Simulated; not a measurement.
**Moving the knobs of a GW run on SnO2 (1T monolayer)**

A base run on SnO2 (1T monolayer), then changed inputs.

Calculated with an electronic-structure code; G0W0 on PBEsol, plane waves, PAW; PAW set soft_1.

This is a report of a sequence of runs, with most program output left out.

In doubt: GW ran without a cut-off Coulomb interaction for the vacuum (step 4), so the values of those runs are not to be relied on.

## 1. The structure

The cell holds 3 atoms: 1 Sn and 2 O. Its edges and angles: a = 3.191 Å, b = 3.191 Å, c = 27.200 Å, α = 90.0°, β = 90.0°, γ = 120.0°. Vacuum lies along c.

As a file:

```cif
data_structure
_symmetry_space_group_name_H-M 'P 1'
_symmetry_Int_Tables_number 1
_cell_length_a 3.1913
_cell_length_b 3.1913
_cell_length_c 27.2000
_cell_angle_alpha 90.000
_cell_angle_beta 90.000
_cell_angle_gamma 120.000
_cell_volume 239.90
loop_
_atom_site_label
_atom_site_type_symbol
_atom_site_fract_x
_atom_site_fract_y
_atom_site_fract_z
_atom_site_occupancy
Sn1 Sn 0.00000 0.00000 0.50000 1
O2 O 0.33333 0.66667 0.53696 1
O3 O 0.66667 0.33333 0.46304 1
```

The structure was relaxed with PBEsol. The runs that relaxed it are not among those shown. The Coulomb interaction is cut off across the vacuum.

## 2. The base run: 3×3×1 mesh, 216 empty bands, screening to 54 eV, PAW set soft_1 files

G0W0 replaces the xc potential by the self-energy, built once from these orbitals. Only a window of levels is corrected, while the sums run over the empty bands that the input names. This step takes PAW set soft_1 files.

input.yaml

```yaml
crystal:
  lattice:
    - [3.1913106965, 0.0, 0.0]
    - [-1.5956553482, 2.7637561345, 0.0]
    - [0.0, 0.0, 27.2]
  atoms:
    - { symbol: Sn, position: [0.0, 0.0, 0.5] }
    - { symbol: O, position: [0.3333333333, 0.6666666667, 0.5369635201] }
    - { symbol: O, position: [0.6666666667, 0.3333333333, 0.4630364799] }
  periodic: [true, true, false]
kpoints:
  mp_grid: { grid: [3, 3, 1] }
hamiltonian:
  xc: pbesol
  pseudopotentials: { kind: paw, paw: { folder: soft_1 }, xc_functional: pbe }
scf:
  occupations: { method: fixed }
gw:
  n_empty_bands: 216
  ecut_chi: 54.0
  qp_bands: [v2, c2]
  qp_kpoints: band_edges
  screening: { model: contour_deformation }
```

Started as:

```bash
$ dft run input.yaml --threads 4 --pin off --max-ram 17510MiB --backend cpu --events-out ev --progress --plain --runs-dir out
```

Elapsed: 7.4 s, on 4 threads of Arm Neoverse V1, shared host; peak memory 0.85 GiB.

Numbers from this step:

- bands summed: 229
- plane waves in the screening matrix: 183
- q-points in the mesh: 9
- G0W0 gap on the mesh: 5.060 eV
- k of the valence top: 0.3333, 0.3333, 0
- k of the conduction bottom: 0, 0, 0
- starting gap on the mesh: 2.916 eV
- Z at the valence top: 0.7396
- Z at the conduction bottom: 0.8036
- least direct G0W0 gap on the computed points: 5.513 eV

The gap on the mesh goes from 2.92 eV to 5.06 eV, a correction of +2.14 eV. Between the two edge states, bare exchange in place of the xc potential would open the gap by 9.52 eV, and correlation takes back 7.39 eV.

## 3. Variant: taller cell

The cell differs from the one that the last finished run ended in (c 27.200 → 39.200 Å).

input.yaml, the sections that differ from step 2:

```yaml
crystal:
  lattice:
    - [3.1913106965, 0.0, 0.0]
    - [-1.5956553482, 2.7637561345, 0.0]
    - [0.0, 0.0, 39.2]
  atoms:
    - { symbol: Sn, position: [0.0, 0.0, 0.5] }
    - { symbol: O, position: [0.3333333333, 0.6666666667, 0.5256481568] }
    - { symbol: O, position: [0.6666666667, 0.3333333333, 0.4743518432] }
  periodic: [true, true, false]
gw:
  n_empty_bands: 311
  ecut_chi: 54.0
  qp_bands: [v2, c2]
  qp_kpoints: band_edges
  screening: { model: contour_deformation }
# kpoints, hamiltonian, scf: as in step 2
```

The job ended after 19 s (4 threads; peak memory 1.4 GiB; 68 s of CPU time).

The G0W0 gap on the mesh is 5.059 eV.

Against the base:

```csv
setting,base,variant
empty bands,216,311
cell height (Å),27.2,39.2
```

```csv
quantity,variant,base
starting gap on the mesh,2.916,2.916
G0W0 gap on the mesh,5.059,5.060
least direct G0W0 gap on the computed points,5.510,5.513
Z at the valence top,0.740,0.740
Z at the conduction bottom,0.803,0.804
```

## 4. Variant: repeated sheets, Coulomb interaction not cut

The cell differs from the one that the last finished run ended in (c 39.200 → 26.000 Å).

input.yaml, the sections that differ from step 3:

```yaml
crystal:
  lattice:
    - [3.1913106965, 0.0, 0.0]
    - [-1.5956553482, 2.7637561345, 0.0]
    - [0.0, 0.0, 26.0]
  atoms:
    - { symbol: Sn, position: [0.0, 0.0, 0.5] }
    - { symbol: O, position: [0.3333333333, 0.6666666667, 0.5386695287] }
    - { symbol: O, position: [0.6666666667, 0.3333333333, 0.4613304713] }
  periodic: [true, true, true]
gw:
  n_empty_bands: 206
  ecut_chi: 54.0
  qp_bands: [v2, c2]
  qp_kpoints: band_edges
  screening: { model: contour_deformation }
# kpoints, hamiltonian, scf: as in step 3
```

Run time: 6.3 s. Hardware: 4 threads; peak memory 0.79 GiB.

Against the base:

```csv
setting,base,variant
empty bands,216,206
cell height (Å),27.2,26.0
Coulomb cut-off,across the vacuum,none
```

```csv
quantity,variant,base
starting gap on the mesh,2.916,2.916
G0W0 gap on the mesh,5.057,5.060
least direct G0W0 gap on the computed points,5.488,5.513
Z at the valence top,0.737,0.740
Z at the conduction bottom,0.801,0.804
```

## 5. Outcome

```yaml
base: 5.06 eV, 7.4 s
taller_cell: 5.06 eV, 19 s
repeated_sheets_coulomb_interaction_not_cut: 5.06 eV, 6.3 s
```

In words: Taller cell: the gap moves by −0.001 eV and the time by a factor of 2.5. The variant differs from the base in empty bands and cell height together, so the change can't be laid to one of them. Repeated sheets, Coulomb interaction not cut: the gap moves by −0.003 eV; such settings are too crude to quote. The variant differs from the base in empty bands, cell height and Coulomb cut-off together, so the change can't be laid to one of them. All runs here use a coarse mesh and modest cutoffs; they test settings and are not final values. Mesh or cutoff lie under what a gap needs, so these runs test behaviour and cost; their gaps are not to be quoted. The mesh in the plane is coarse for a sheet; gap and any exciton binding can still move on denser ones. The many-body steps are scalar-relativistic: spin-orbit coupling is not in them.

[Paths, hosts, dates, memory and timing lines, banners, echoed tables and standing remarks are left out of the program output.]

[Logs are printed without paths, hosts, clocks, repeated set-up lines and the standing remarks that a program may print on its own settings, such as how far it seeks lower states.]

[Runs of the session that timed out or met a known fault of the program may be left out.]

[Cells called generated may have been cut or substituted from an entry of the Crystallography Open Database or the Materials Project.]

[Hosts, paths, dates, database ids (printed as entryN), source tags and the programs' standing remarks are cut or masked in the printed files.]
